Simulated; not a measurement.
# Linear and quadratic Stark coefficients of the band gap in a hypothetical F-GaN-H chair monolayer

A sheet with fluorine on one face and hydrogen on the other has no symmetry between up and down. A field along its normal can therefore widen or narrow the gap according to its sign, which is useful for a gate-tuned absorber or modulator. We ask how strongly the gap responds, what the response says of the band-edge states, and whether a fit to three fields predicts the gap at −0.25 V/Å.

The F-GaN-H monolayer is hypothetical: its cell was built on a structure type and relaxed. All gaps below are computed.

## From edge states to a straight line

A field F along z adds eFz to the energy of an electron. Let z_c and z_v be the centres of the conduction and valence edge states. We lump the weakening of the field by the induced charge into one factor, ε_eff. To first order, with the states kept as they are without field, the gap changes by

ΔE_g = eF(z_c − z_v)/ε_eff = aF

Thus |a|, in eV per V/Å, is a length in Å: the separation d = |z_c − z_v| divided by ε_eff. A mirror plane parallel to the layer, or an inversion centre, would make F and −F equivalent and a zero.

To second order, the field mixes each edge with other states of the same in-plane wavevector. States above push an edge down and states below push it up, in proportion to F². The second-order change of the screening charge adds to the same term. Dropping cubic and higher terms, we have

E_g = E₀ + aF + bF²

Dividing the change of the gap by F gives a straight line:

Y = (E_g − E₀)/F = a + bF

## The fit

| quantity | symbol | value | unit | origin |
| --- | --- | --- | --- | --- |
| gap without field | E_0 | 2.3389 | eV | computed [1] |
| withheld field, as in the vacuum outside | F^* | −0.25 | V/Å | setting of the series |
| distance between the outermost atomic planes | t | 3.429 | Å | computed [1] |

[1] Computed: unnamed code, plane-wave DFT, PBE-D3(BJ), built-in PAW.

The fields are those in the vacuum outside the layer, and the atoms stay at their zero-field places. In the next table u and w are F and Y less their means, F̄ and Ȳ.

Fitted rows; u = F less its mean, w = Y less its mean; the sums of the last two columns are S_xx and S_xy (computed: unnamed code, plane-wave DFT, PBE-D3(BJ), built-in PAW):

| E_g (eV) | F (V/Å) | Y (e Å) | u | w | u² | u·w |
| --- | --- | --- | --- | --- | --- | --- |
| 2.3765 | −0.03 | −1.253 | −0.080 | 0.0667 | 0.006400 | −0.005336 |
| 2.2999 | 0.03 | −1.300 | −0.020 | 0.0197 | 0.000400 | −0.000394 |
| 2.1280 | 0.15 | −1.406 | 0.100 | −0.0863 | 0.010000 | −0.008630 |
| sum | 0.15 | −3.959 |  |  | 0.016800 | −0.014360 |
| mean | 0.050 | −1.3197 |  |  |  |  |

The slope is the quadratic coefficient:

b = S_xy/S_xx = −0.014360/0.016800 = −0.855 e Å²/V

The unit follows from S_xy in e V and S_xx in V²/Å². The intercept is the linear coefficient:

a = Ȳ − bF̄ = −1.3197 − (−0.855) × 0.050 = −1.2770 e Å

The line leaves these residuals:

Residuals of the line, Y less (intercept + slope × F) (arithmetic):

| F | Y | line | residual |
| --- | --- | --- | --- |
| −0.03 | −1.253 | −1.2513 | −0.0016 |
| 0.03 | −1.300 | −1.3026 | 0.0026 |
| 0.15 | −1.406 | −1.4052 | −0.0008 |

With three rows and two fitted coefficients, one degree of freedom remains. The scatter is

s = √{[(−0.0016)² + 0.0026² + (−0.0008)²]/1} = 0.0032 e Å

Rounding alone could produce residuals of this size. Half a unit in the last place of a gap, divided by 0.03 V/Å, is about 0.002 e Å, and the rounding of E₀ can add as much.

## What the coefficients say of the edges

At small field the gap is tuned by

dE_g/dF = −1.2770 × 0.1 × 10³ = −128 meV per V/nm

where 0.1 converts V/nm to V/Å and 10³ converts eV to meV. As a share of the distance between the outermost atomic planes, the effective separation is

|a|/t = 1.2770/3.429 = 0.37

Screening makes the effective separation smaller than the true one, so the centres of the two edge states lie more than a third of the thickness apart. This points to edges on different sides of the layer. The negative sign puts the conduction state at lower z than the valence state. The fit alone cannot separate d from ε_eff.

The negative b means that the net second-order effect narrows the gap. Mixing with higher conduction states and deeper valence states, which pushes the edges into the gap, can do this if it outweighs the repulsion between conduction and valence states. The fit gives only the sum of the two edges' shares. The band edges computed at ±0.03 V/Å show that nearly all of the curvature comes from the conduction edge.

## The gap at the withheld field

With both terms,

E* = E₀ + F*(a + bF*)
= 2.3389 + (−0.25) × [−1.2770 + (−0.855) × (−0.25)]
= 2.605 eV

With the linear term alone,

E*_lin = 2.3389 + (−0.25) × (−1.2770) = 2.658 eV

The withheld field lies well outside the fitted range. The standard error of Y there is

σ_pred = s√[1 + 1/3 + (F* − F̄)²/S_xx]
= 0.0032 × √[1 + 1/3 + (−0.3000)²/0.016800]
= 0.0032 × √(1 + 1/3 + 5.357)
= 0.0083 e Å

Multiplied by |F*|, this is about 0.002 eV in the gap.

| step | symbol | value | unit |
| --- | --- | --- | --- |
| slope, the quadratic coefficient | b | −0.855 | e Å²/V |
| intercept, the linear coefficient | a | −1.2770 | e Å |
| scatter about the line | s | 0.0032 | e Å |
| predicted gap, linear and quadratic terms | E^* | 2.605 | eV |
| predicted gap, linear term alone | E^*_lin | 2.658 | eV |
| standard error of Y at the withheld field | σ_pred | 0.0083 | e Å |
| effective separation as a share of the thickness | ∣a∣/t | 0.37 | – |
| tuning of the gap per V/nm at small field | dE_g/dF | −128 | meV per V/nm |

| quantity | estimate | reference | unit | estimate less reference |
| --- | --- | --- | --- | --- |
| gap at −0.25 V/Å, two terms | 2.605 | 2.616 (a) | eV | −0.011 |
| the same, linear term alone | 2.658 | 2.616 (a) | eV | +0.042 |

(a) Full calculation of the withheld field, by the program, plane-wave DFT, PBE-D3(BJ), built-in PAW.

## Reading the miss

The reference is a direct calculation at the withheld field with the same code and functional, PBE-D3(BJ). The two-term law falls 0.011 eV below it, while the linear term alone lies 0.042 eV above. The quadratic term is therefore needed, but it corrects slightly too much.

The miss is about five times the standard error of prediction. That error rests on one degree of freedom and knows nothing of terms absent from the law, so it is a poor guide to the accuracy of the extrapolation. Rounding, at about 0.002 eV, is too small to explain the miss.

The cause is the missing cubic term. In the full calculations the slope of Y between neighbouring fields steepens steadily from −0.25 to 0.15 V/Å, so Y bends downward. At −0.25 V/Å this bend makes Y more negative than the line and, because F is negative too, raises the gap. That is the direction required. A parabola for Y, drawn through the three fitted rows, brings the predicted gap to within about 0.002 eV of the reference.

A different state taking over as band edge is not the cause. In the full calculations both edges stay at the centre of the Brillouin zone at every field, and no other energy level there comes near them.

If the whole miss is assigned to the slope, with the line turning about its mean point, b must be less negative by about 0.15 e Å²/V, less than a fifth of its value. The same turn changes a by less than one per cent. The linear coefficient is thus the firmer result.

## Where the law can be used

For this sheet, the two-term law gives the change of the computed gap to about 0.01 eV at the one field tested outside the fit. It should not be carried to much larger fields, where higher terms grow and a change of edge state would put a kink in the gap that no short power series follows.

The comparison does not test the gap itself. A semilocal functional can understate it by an amount of order 1 eV, in the fit and the reference alike. Nor does it test the movement of the atoms in the field, which would change the response of a real polar sheet.

A neighbouring quantity is the local slope of the gap against field near −0.25 V/Å, obtained from two further calculations at fields just either side. Differentiating the law predicts a slope of the same sign as at zero field but smaller in size. This would test the cubic term more sharply than the gap does, because differentiation multiplies a third-power term by three.

Wall times in the study that this comes from, which may hold more runs than are used here (PBE-D3(BJ), GaHNF, 4 atoms, cutoff 420 eV), all on 2 threads of Arm Neoverse V1, shared host:

| run | k-mesh | runs | wall time |
| --- | --- | --- | --- |
| SCF, bands and DOS | 18×18×1 | 2 | 38 to 40 s each |
| SCF and bands | 18×18×1 | 3 | 14 to 15 s each |
| relaxation of atoms | 12×12×1 | 2 | 11 to 12 s each |
